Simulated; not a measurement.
# Simulated STM of Ru(0001)-(2x1)-N, fcc site, part 2 of 3

What would an STM show on Ru(0001)-(2x1)-N, fcc site at several biases?

Plane-wave DFT, PBEsol, built-in PAW (the session's first sound run).

So far. Step 2 (Relaxing the slab): The work function of the upper face is 5.87 eV.

### 3. Band densities for the images

This step: plane-wave DFT, PBEsol, built-in PAW; Tersoff-Hamann images.

In the Tersoff-Hamann model the current follows the density of the states between the Fermi level and the bias, at the tip's place. That density is a faint tail, so the mesh is dense, empty bands are added and converged tightly, and narrow windows give the spectrum.

Contents of input.yaml:

```yaml
crystal:
  lattice:
    - [5.4, 0.0, 0.0]
    - [1.35, 2.3382685902, 0.0]
    - [0.0, 0.0, 24.9859501393]
  atoms:
    - { symbol: Ru, position: [0.33333333, 0.66666667, 0.3401911856] }
    - { symbol: Ru, position: [0.83333333, 0.66666667, 0.3401911856] }
    - { symbol: Ru, position: [0.0, 0.0, 0.4257752833] }
    - { symbol: Ru, position: [0.5, 0.0, 0.4257752833] }
    - { symbol: Ru, position: [0.3237016005, 0.6762983995, 0.5081388302] }
    - { symbol: Ru, position: [0.8348042242, 0.6651957758, 0.5106075624] }
    - { symbol: Ru, position: [-0.0880037692, 0.0880037692, 0.6026400448] }
    - { symbol: Ru, position: [0.4449482529, 0.0550517471, 0.5943782041] }
    - { symbol: "N", position: [0.1378828802, 0.3621171198, 0.6400792153] }
kpoints:
  mp_grid: { grid: [12, 24, 1] }
hamiltonian:
  xc: pbesol
scf:
  occupations: { method: fermi_dirac, width: 0.05 }
  convergence: { dr2_threshold: 1.0e-09 }
  n_extra_bands: 20
efield:
  axis: 3
  dipole_correction: true
  ramp_position: 0.97
  ramp_width: 0.06
output:
  band_densities:
    - { e_range: [-0.3, 0] }
    - { e_range: [-1.0, 0] }
    - { e_range: [-2.0, 0] }
    - { e_range: [0, 0.3] }
    - { e_range: [0, 1.0] }
    - { e_range: [0, 2.0] }
    - { e_range: [-2.0, -1.8] }
    - { e_range: [-1.8, -1.6] }
    - { e_range: [-1.6, -1.4] }
    - { e_range: [-1.4, -1.2] }
    - { e_range: [-1.2, -1.0] }
    - { e_range: [-1.0, -0.8] }
    - { e_range: [-0.8, -0.6] }
    - { e_range: [-0.6, -0.4] }
    - { e_range: [-0.4, -0.2] }
    - { e_range: [-0.2, 0.0] }
    - { e_range: [0.0, 0.2] }
    - { e_range: [0.2, 0.4] }
    - { e_range: [0.4, 0.6] }
    - { e_range: [0.6, 0.8] }
    - { e_range: [0.8, 1.0] }
    - { e_range: [1.0, 1.2] }
    - { e_range: [1.2, 1.4] }
    - { e_range: [1.4, 1.6] }
    - { e_range: [1.6, 1.8] }
    - { e_range: [1.8, 2.0] }
  band_residual_tolerance: 0.0001
  dos: { projected: true, e_range: [-5, 4] }
  write_potential: true
  write_density: true
  volumetric_format: npy
```

On the command line:

```
$ dft run input.yaml --threads 4 --pin off --max-ram 6144MiB --backend cpu --events-out ev --progress --plain --runs-dir out
```

Numbers of over 12 decimals in the logs are rounded to 6 here.

Output:

```text
[...]
Crystal: 9 atoms, lattice volume = 315.489 Å³
Basis set: ecut = 420 eV, 6173 PW (Γ)
Bands: 87, of which v1, the nominal top of the filled ones, is band 67 counted from 1 (66 counted from 0)
Symmetry: 2 space group operations
[...]
k-points: 85 of 288 (time reversal used)
[...]
SCF iter   1: F=—  HF=-46906.171729 eV  |F-HF|=—  |Δ(HF+E_count)|=         —  Δρ=1.29e-2  dr2=2.12e0  ethr=1.77e-3  p=-0.008 e·Å  D=-4.66e-3 V/Å  ΔV_dip=0.12 eV  dr2_dipole=6.69e-2  V_vac-E_F(+/−)=4.91/4.79 eV  ⟨swp⟩=7.6  Hψ=31441  notcnv=0  defer=371
[...]
SCF iter  12: F=-46906.064830 eV  HF=-46906.064830 eV  |F-HF|=2.91e-11  |Δ(HF+E_count)|=  8.66e-10  Δρ=1.94e-7  dr2=1.81e-10  ethr=1.00e-12  p=-0.046 e·Å  D=-2.62e-2 V/Å  ΔV_dip=0.65 eV  dr2_dipole=8.92e-14  V_vac-E_F(+/−)=5.87/5.22 eV  ⟨swp⟩=5.2  Hψ=17424  notcnv=0
SCF 1 converged in 12 iterations: F = -46906.064830 eV  dr2 = 1.81e-10
[...]
NSCF: frozen V_eff on 12 k-points
efield: sawtooth ramp at fractional position 0.9700 (kept from the solve that this one continues, or follows in the run), width 0.0600; the density the first Hamiltonian is built on has a dipole p = -0.046 e·Å; the dipole correction subtracts the counter field D = -2.62e-2 V/Å, which shifts the + side's vacuum level by +0.65 eV against the − side's; the planar-averaged density in the ramp window peaks in size at 1.5e-6 e/Å³
[...]
SCF converged after 12 iterations
Free energy (F): -46906.064830 eV
[...]
Internal energy: -46905.995667 eV  (E = F + TS)
E sigma→0 (E₀):  -46906.030249 eV
Entropy (-TS):   -0.069163 eV (-7.685 meV/atom)
Fermi energy:    4.781022 eV
Dipole field:    D = -0.026185 V/Å  (p = -0.045654 e·Å, saw-weighted, corrected)
Work function:   Φ+ = 5.8703 eV   Φ− = 5.2160 eV
[...]
--- Band table (eV; the first three rows and the last of 85) ---
  k-point 0: bands = [... 63 lower, 4.2560, 4.3639, 4.7053, 5.1761, 5.3032, 5.3855, 5.5013, 5.7929, ... 16 higher]
  k-point 1: bands = [... 63 lower, 4.1676, 4.3722, 4.6930, 4.9974, 5.1212, 5.2997, 5.4782, 5.7169, ... 16 higher]
  k-point 2: bands = [... 63 lower, 4.0024, 4.2966, 4.4954, 4.7044, 4.9163, 5.1895, 5.3372, 5.5987, ... 16 higher]
  k-point 84: bands = [... 63 lower, 4.4497, 4.5637, 4.9153, 4.9354, 5.4542, 5.5335, 5.7403, 6.0937, ... 16 higher]
--- Band densities, each state counted as filled ---
  window                                       electrons  max residual (eV)  cut levels
  e_range: [-0.3, 0]                            2.500000             4.6e-6           0
  e_range: [-1, 0]                              9.000000             4.6e-6           0
  e_range: [-2, 0]                             20.041667             4.6e-6           0
  e_range: [0, 0.3]                             2.437500             4.9e-5           0
  e_range: [0, 1]                              10.291667             4.9e-5           0
  e_range: [0, 2]                              19.916667             4.9e-5           0
  e_range: [-2, -1.8]                           2.277778             3.1e-6           0
  e_range: [-1.8, -1.6]                         2.243056             3.2e-6           0
  e_range: [-1.6, -1.4]                         2.215278             3.2e-6           0
  e_range: [-1.4, -1.2]                         2.159722             3.0e-6           0
  e_range: [-1.2, -1]                           2.145833             3.1e-6           0
  e_range: [-1, -0.8]                           1.979167             2.9e-6           0
  e_range: [-0.8, -0.6]                         1.833333             3.0e-6           0
  e_range: [-0.6, -0.4]                         1.819444             3.1e-6           0
  e_range: [-0.4, -0.2]                         1.527778             3.2e-6           0
  e_range: [-0.2, 0]                            1.840278             4.6e-6           0
  e_range: [0, 0.2]                             1.465278             4.9e-5           0
  e_range: [0.2, 0.4]                           1.812500             4.9e-5           0
  e_range: [0.4, 0.6]                           2.062500             4.8e-5           0
  e_range: [0.6, 0.8]                           2.541667             4.0e-5           0
  e_range: [0.8, 1]                             2.409722             3.9e-5           0
  e_range: [1, 1.2]                             1.937500             4.1e-5           0
  e_range: [1.2, 1.4]                           2.770833             4.2e-5           0
  e_range: [1.4, 1.6]                           2.576389             4.4e-5           0
  e_range: [1.6, 1.8]                           1.479167             4.0e-5           0
  e_range: [1.8, 2]                             0.861111             4.2e-5           0
```

The job ended after 2.3 min (4 threads of Arm Neoverse V1, shared host; peak memory 2.5 GiB).

Reading the cycles: dr2 is the Hartree energy of the density residual (eV), the measure of convergence; HF is the Harris–Foulkes estimate of the energy, which meets the free energy F at convergence.

This step gave:

* energy at zero smearing: -46906.0302 eV
* work function, upper face: 5.870 eV
* work function, lower face: 5.216 eV
* dipole along the normal: -0.04565 e·Å
* decay constant at -0.3 V: 1.459 Å⁻¹
* decay constant at -1 V: 1.416 Å⁻¹
* decay constant at -2 V: 1.444 Å⁻¹
* decay constant at +0.3 V: 1.394 Å⁻¹
* decay constant at +1 V: 1.355 Å⁻¹
* decay constant at +2 V: 1.286 Å⁻¹
* step between the vacuum levels: 0.6543 eV

Tip height over the top atom over a1 and a2. Constant current at the density 2.833e-07 e/Å^3, sample bias +0.3 V.

Values in Å, 12 rows by 16 columns, each cell a mean:
```
4.05 4.09 4.11 4.12 4.11 4.09 4.04 3.98 3.90 3.83 3.79 3.78 3.81 3.87 3.93 4.00
4.06 4.09 4.11 4.12 4.11 4.08 4.03 3.98 3.90 3.83 3.79 3.77 3.81 3.87 3.94 4.00
4.06 4.10 4.12 4.12 4.10 4.07 4.03 3.97 3.90 3.84 3.79 3.77 3.80 3.86 3.94 4.00
4.07 4.11 4.13 4.13 4.10 4.07 4.02 3.97 3.90 3.84 3.80 3.78 3.80 3.86 3.94 4.01
4.08 4.12 4.13 4.13 4.11 4.07 4.02 3.97 3.90 3.84 3.80 3.79 3.81 3.86 3.94 4.01
4.08 4.12 4.14 4.14 4.12 4.08 4.03 3.97 3.90 3.85 3.81 3.80 3.82 3.87 3.94 4.01
4.08 4.12 4.15 4.15 4.13 4.09 4.03 3.97 3.90 3.85 3.82 3.81 3.83 3.87 3.94 4.01
4.08 4.12 4.15 4.15 4.13 4.09 4.04 3.97 3.90 3.85 3.82 3.81 3.83 3.88 3.94 4.00
4.07 4.12 4.15 4.15 4.14 4.10 4.04 3.98 3.90 3.85 3.82 3.81 3.84 3.88 3.94 4.00
4.06 4.11 4.14 4.15 4.14 4.10 4.05 3.98 3.90 3.84 3.81 3.81 3.84 3.88 3.94 4.00
4.06 4.10 4.13 4.14 4.13 4.10 4.05 3.98 3.90 3.84 3.80 3.80 3.83 3.88 3.93 3.99
4.05 4.09 4.12 4.13 4.12 4.09 4.04 3.98 3.90 3.83 3.79 3.79 3.82 3.88 3.93 3.99
```
Columns: a1 from 0 to 0.95; rows upwards: a2 from 0 to 0.95.

Tip height over the top atom over a1 and a2. Constant current at the density 1.570e-05 e/Å^3, sample bias -0.3 V.

Ten even steps from '_' (2.27 Å) to '@' (2.68 Å):
```
######%%####**++==::..______..::==++****
############**++--::..________::--++****
##########**++==--::..________..--==++**
####%%####**++==--..__________..::==++**
##%%%%%%##**++==::..__________..::--++**
##%%%%%%##**++--::..__________..::--++**
##%%%%%%##**++--::..______......::--++**
##%%@@%%%%##++--::..____......::::--++**
##%%@@@@%%##++==::..____..::::::----++**
%%@@@@@@@@##**==::..____..::::----==++**
##@@@@@@@@%%**==::..____..::----====++**
##@@@@@@@@%%##++--..____..::--====++++**
##%%@@@@@@%%##++--..____..::--==++++++**
##%%@@@@@@%%##++--..____..::====++++****
##%%@@@@@@%%##++==::____..::--==++******
##%%@@@@@@%%##**==::____..::--==++******
##%%%%@@@@%%##**==::..____::--==++******
####%%%%@@%%##**==::..____..::==++****##
####%%%%%%%%##++==::..____..::--++****##
####%%%%%%####++==::..______..--==++**##
```
Columns: a1 from 0 to 0.95; rows upwards: a2 from 0 to 0.95.

Tip height over the top atom over a1 and a2. Constant current at the density 8.446e-07 e/Å^3, sample bias -1 V.

Values in Å, 12 rows by 16 columns, each cell a mean:
```
4.05 4.06 4.06 4.06 4.04 4.02 3.99 3.96 3.93 3.91 3.91 3.92 3.95 3.98 4.00 4.03
4.05 4.06 4.06 4.05 4.04 4.01 3.99 3.96 3.93 3.91 3.91 3.92 3.94 3.97 4.00 4.03
4.05 4.06 4.06 4.05 4.03 4.01 3.98 3.96 3.93 3.91 3.91 3.92 3.94 3.97 4.00 4.03
4.06 4.07 4.07 4.06 4.03 4.01 3.98 3.95 3.93 3.92 3.91 3.92 3.94 3.97 4.00 4.03
4.06 4.07 4.07 4.06 4.04 4.01 3.98 3.95 3.93 3.92 3.92 3.93 3.95 3.97 4.00 4.03
4.06 4.08 4.08 4.07 4.04 4.01 3.98 3.95 3.93 3.92 3.92 3.93 3.95 3.97 4.00 4.03
4.06 4.08 4.08 4.07 4.05 4.02 3.99 3.95 3.93 3.92 3.92 3.93 3.95 3.98 4.00 4.03
4.06 4.08 4.08 4.08 4.05 4.02 3.99 3.96 3.93 3.92 3.92 3.94 3.96 3.98 4.00 4.03
4.06 4.07 4.08 4.08 4.06 4.03 3.99 3.96 3.93 3.92 3.92 3.94 3.96 3.98 4.01 4.03
4.05 4.07 4.08 4.07 4.06 4.03 3.99 3.96 3.93 3.92 3.92 3.93 3.96 3.98 4.01 4.03
4.05 4.06 4.07 4.07 4.05 4.03 3.99 3.96 3.93 3.91 3.92 3.93 3.96 3.98 4.01 4.03
4.05 4.06 4.06 4.06 4.05 4.02 3.99 3.96 3.93 3.91 3.91 3.93 3.95 3.98 4.01 4.03
```
Columns: a1 from 0 to 0.95; rows upwards: a2 from 0 to 0.95.

Tip height over the top atom over a1 and a2. Constant current at the density 1.165e-04 e/Å^3, sample bias -2 V.

Values in Å, 12 rows by 16 columns, each cell a mean:
```
2.51 2.50 2.49 2.50 2.50 2.49 2.47 2.44 2.40 2.39 2.39 2.41 2.44 2.48 2.51 2.52
2.53 2.51 2.49 2.47 2.46 2.45 2.44 2.42 2.40 2.39 2.39 2.40 2.44 2.48 2.51 2.53
2.56 2.54 2.51 2.47 2.43 2.42 2.41 2.40 2.39 2.39 2.39 2.40 2.43 2.47 2.52 2.55
2.59 2.59 2.56 2.51 2.44 2.40 2.38 2.38 2.38 2.39 2.40 2.41 2.43 2.47 2.52 2.57
2.61 2.62 2.60 2.55 2.48 2.41 2.38 2.36 2.37 2.39 2.40 2.42 2.44 2.47 2.52 2.57
2.63 2.65 2.64 2.60 2.52 2.45 2.39 2.37 2.37 2.39 2.41 2.43 2.45 2.48 2.52 2.57
2.62 2.66 2.66 2.64 2.57 2.50 2.42 2.38 2.37 2.39 2.41 2.44 2.46 2.48 2.52 2.57
2.61 2.65 2.66 2.65 2.60 2.53 2.46 2.40 2.38 2.39 2.42 2.44 2.47 2.49 2.51 2.55
2.59 2.63 2.65 2.65 2.61 2.55 2.48 2.42 2.39 2.39 2.41 2.44 2.47 2.49 2.51 2.53
2.55 2.59 2.62 2.63 2.61 2.56 2.50 2.44 2.40 2.39 2.41 2.44 2.47 2.49 2.50 2.52
2.52 2.55 2.58 2.60 2.59 2.56 2.50 2.45 2.40 2.39 2.40 2.43 2.46 2.49 2.50 2.51
2.51 2.52 2.54 2.55 2.56 2.53 2.49 2.45 2.41 2.39 2.40 2.42 2.46 2.48 2.50 2.51
```
Columns: a1 from 0 to 0.95; rows upwards: a2 from 0 to 0.95.

Density over a1 and a2. Constant height 4 Å over the top atom, sample bias +0.3 V.

Values in units of 1e-7 e/Å³, 12 rows by 16 columns, each cell a mean:
```
3.3 3.7 3.9 4.0 3.9 3.6 3.2 2.7 2.2 1.8 1.6 1.6 1.7 2.0 2.4 2.8
3.3 3.7 3.9 4.0 3.8 3.5 3.1 2.7 2.2 1.8 1.6 1.6 1.7 2.0 2.4 2.8
3.4 3.8 3.9 4.0 3.8 3.5 3.1 2.6 2.2 1.8 1.6 1.6 1.7 2.0 2.4 2.9
3.5 3.9 4.1 4.0 3.8 3.4 3.0 2.6 2.2 1.9 1.7 1.6 1.7 2.0 2.4 2.9
3.6 4.0 4.2 4.1 3.9 3.5 3.0 2.6 2.2 1.9 1.7 1.6 1.7 2.0 2.4 2.9
3.6 4.0 4.3 4.3 3.9 3.5 3.0 2.6 2.2 1.9 1.7 1.6 1.7 2.0 2.4 2.9
3.6 4.1 4.4 4.4 4.1 3.6 3.1 2.6 2.2 1.9 1.7 1.7 1.8 2.0 2.4 2.9
3.5 4.1 4.4 4.4 4.1 3.7 3.1 2.6 2.2 1.9 1.7 1.7 1.8 2.0 2.4 2.9
3.5 4.0 4.3 4.4 4.2 3.7 3.2 2.7 2.2 1.9 1.7 1.7 1.8 2.0 2.4 2.8
3.4 3.9 4.2 4.4 4.2 3.8 3.2 2.7 2.2 1.9 1.7 1.7 1.8 2.0 2.4 2.8
3.3 3.8 4.1 4.3 4.1 3.7 3.2 2.7 2.2 1.8 1.7 1.6 1.8 2.0 2.4 2.8
3.3 3.7 4.0 4.1 4.0 3.7 3.2 2.7 2.2 1.8 1.6 1.6 1.8 2.0 2.4 2.8
```
Columns: a1 from 0 to 0.95; rows upwards: a2 from 0 to 0.95.

Table of local density of states 4 A over the top atom by energy, zero at the Fermi level; values in e/(Å³ eV):

| energy (eV) | mean over the cell | over N (atom 9) | over Ru (atom 7) |
| --- | --- | --- | --- |
| -1.90 | 3.2e-7 | 3.8e-7 | 3.4e-7 |
| -1.70 | 4.2e-7 | 5.1e-7 | 4.5e-7 |
| -1.50 | 7.9e-7 | 8.7e-7 | 7.4e-7 |
| -1.30 | 8.8e-7 | 9.7e-7 | 9.2e-7 |
| -1.10 | 7.4e-7 | 8.1e-7 | 7.1e-7 |
| -0.90 | 9.7e-7 | 1.2e-6 | 1.0e-6 |
| -0.70 | 8.3e-7 | 9.4e-7 | 9.1e-7 |
| -0.50 | 1.2e-6 | 1.6e-6 | 1.4e-6 |
| -0.30 | 4.9e-7 | 5.7e-7 | 5.7e-7 |
| -0.10 | 7.2e-7 | 1.1e-6 | 8.8e-7 |
| 0.10 | 8.2e-7 | 1.2e-6 | 9.7e-7 |
| 0.30 | 9.7e-7 | 1.6e-6 | 1.0e-6 |
| 0.50 | 1.3e-6 | 2.3e-6 | 1.3e-6 |
| 0.70 | 1.9e-6 | 3.2e-6 | 1.9e-6 |
| 0.90 | 1.4e-6 | 2.1e-6 | 1.4e-6 |
| 1.10 | 1.2e-6 | 1.8e-6 | 1.4e-6 |
| 1.30 | 1.4e-6 | 2.4e-6 | 1.5e-6 |
| 1.50 | 1.6e-6 | 2.2e-6 | 1.5e-6 |
| 1.70 | 1.3e-6 | 1.9e-6 | 1.6e-6 |
| 1.90 | 1.6e-6 | 1.6e-6 | 2.1e-6 |

States from -1 to 0 eV. Table of planar mean of the window's density by height over the top atom:

| height over the top atom (Å) | planar mean of the window's density (e/Å³) |
| --- | --- |
| 1.50 | 0.00112 |
| 1.75 | 5.4e-4 |
| 2.00 | 2.6e-4 |
| 2.25 | 1.3e-4 |
| 2.50 | 6.1e-5 |
| 2.75 | 3.0e-5 |
| 3.00 | 1.5e-5 |
| 3.25 | 7.2e-6 |
| 3.50 | 3.5e-6 |
| 3.75 | 1.7e-6 |
| 4.00 | 8.4e-7 |
| 4.25 | 4.2e-7 |
| 4.50 | 2.1e-7 |
| 4.75 | 1.0e-7 |
| 5.00 | 5.1e-8 |
| 5.25 | 2.6e-8 |
| 5.50 | 1.3e-8 |
| 5.75 | 6.4e-9 |
| 6.00 | 3.2e-9 |
| 6.25 | 1.6e-9 |
| 6.50 | 8.3e-10 |
| 6.75 | 4.2e-10 |
| 7.00 | 2.1e-10 |

Projected DOS per atom over height of the atomic layer and energy from the Fermi level. Layers: Ru2 Ru2 Ru2 Ru2 N from below.

Ten even steps from '_' (0.17 states/eV) to '@' (2.37 states/eV), each cell a mean:
```
________..
________..
__________
______::::
..________
------::__
++%%**==..
****++==..
**====--..
==::----__
++::--==__
**::----__
**--====__
##====++..
@@++====__
##****++..
******++..
::----==__
======--__
++++**--__
========..
--++----::
```
Columns: height of the atomic layer (Å) from 8.5 to 16.0 (not evenly spaced); rows upwards: energy from the Fermi level (eV) from -4.97 to 3.92.

Band density in the ca plane at fractional y = 0.055, with atoms of Ru within 0.2 Å of it.

Values in Å⁻³, 8 rows by 16 columns, each cell a mean:
```
0.01 0.01 0.02 0.06 0.01 0.01 0.02 0.14 0.08 0.01 0.00 0.00 0.00 0.00 0.00 0.00
0.02 0.02 0.01 0.01 0.01 0.02 0.01 0.04 0.04 0.00 0.00 0.00 0.00 0.00 0.00 0.00
0.01 0.02 0.01 0.02 0.01 0.02 0.01 0.01 0.01 0.00 0.00 0.00 0.00 0.00 0.00 0.00
0.01 0.01 0.03 0.08 0.01 0.01 0.01 0.07 0.03 0.00 0.00 0.00 0.00 0.00 0.00 0.00
0.01 0.01 0.02 0.06 0.01 0.01 0.02 0.12 0.03 0.00 0.00 0.00 0.00 0.00 0.00 0.00
0.01 0.02 0.01 0.01 0.01 0.02 0.01 0.04 0.01 0.00 0.00 0.00 0.00 0.00 0.00 0.00
0.01 0.02 0.01 0.01 0.01 0.02 0.00 0.01 0.01 0.00 0.00 0.00 0.00 0.00 0.00 0.00
0.01 0.01 0.03 0.07 0.01 0.01 0.01 0.05 0.02 0.00 0.00 0.00 0.00 0.00 0.00 0.00
```
Columns run along c (16.0 Å, from fractional 0.30 to 0.94 of the cell), rows up along a (5.4 Å). Atoms in or near the plane, at fractional coordinates: Ru at (0.43, 0.00), Ru at (0.43, 0.50), Ru at (0.60, 0.91), Ru at (0.59, 0.44).

Band density in the ca plane at fractional y = 0.055, with atoms of Ru within 0.2 Å of it.

Ten steps, logarithmic in the rise over the least value, from '0' (0.00 Å⁻³) to '9' (0.58 Å⁻³), each cell a mean:
```
33333347887532332258998753100000000000000000
44444335776433443357899753100000000000000000
45555433454334554345778643100000000000000000
45565432333235554334555432100000000000000000
45555434554334554334444321000000000000000000
34444346776433343346766431000000000000000000
33333357887532232357888531000000000000000000
34433357888532322368997532100000000000000000
44444335676433442368886432100000000000000000
45555433454334553356665332100000000000000000
45565432333335554333433333200000000000000000
45555434554334554323333333100000000000000000
34443346776433443235555432100000000000000000
33333347887532332247878532100000000000000000
```
Columns run along c (16.0 Å, from fractional 0.30 to 0.94 of the cell), rows up along a (5.4 Å). Atoms in or near the plane, at fractional coordinates: Ru at (0.43, 0.00), Ru at (0.43, 0.50), Ru at (0.60, 0.91), Ru at (0.59, 0.44).

Band density in the ca plane at fractional y = 0.055, with atoms of Ru within 0.2 Å of it.

Ten steps, logarithmic in the rise over the least value, from '0' (0.0 Å⁻³) to '9' (1.0 Å⁻³), each cell a mean:
```
44544357998643333368999752100000000000000000
45554446786544444457899753100000000000000000
45665434555445664446788642100000000000000000
46666533444345665444565532100000000000000000
45665434565445555444555432100000000000000000
45554446787544444446776432100000000000000000
44544357898643333457998532100000000000000000
44544357898643333468998532100000000000000000
45554446787544443478986432100000000000000000
45665434555445654456775433200000000000000000
46666433444345664334444443210000000000000000
45665434565445554333333443210000000000000000
45554446887544444345665432100000000000000000
44543357898643333357888642100000000000000000
```
Columns run along c (16.0 Å, from fractional 0.30 to 0.94 of the cell), rows up along a (5.4 Å). Atoms in or near the plane, at fractional coordinates: Ru at (0.43, 0.00), Ru at (0.43, 0.50), Ru at (0.60, 0.91), Ru at (0.59, 0.44).

By hand: a state at energy E under a flat barrier decays with κ = 0.512 √(barrier in eV) Å⁻¹. For the window at +0.3 V the mean barrier is 5.87 − (+0.15) = 5.72 eV, so κ = 1.23 Å⁻¹ for states at the zone centre; the fit gives 1.39 Å⁻¹. It is larger, as for states with momentum along the surface, which decay faster.

Over the biases and setpoints the corrugation runs from 0.12 to 0.64 Å.

(Part 2 of 3 ends here.)

[Logs are printed without paths, hosts, clocks, repeated set-up lines and the standing remarks that a program may print on its own settings, such as how far it seeks lower states.]

[Hosts, paths, dates, database ids (printed as entryN), source tags and the programs' standing remarks are cut or masked in the printed files.]
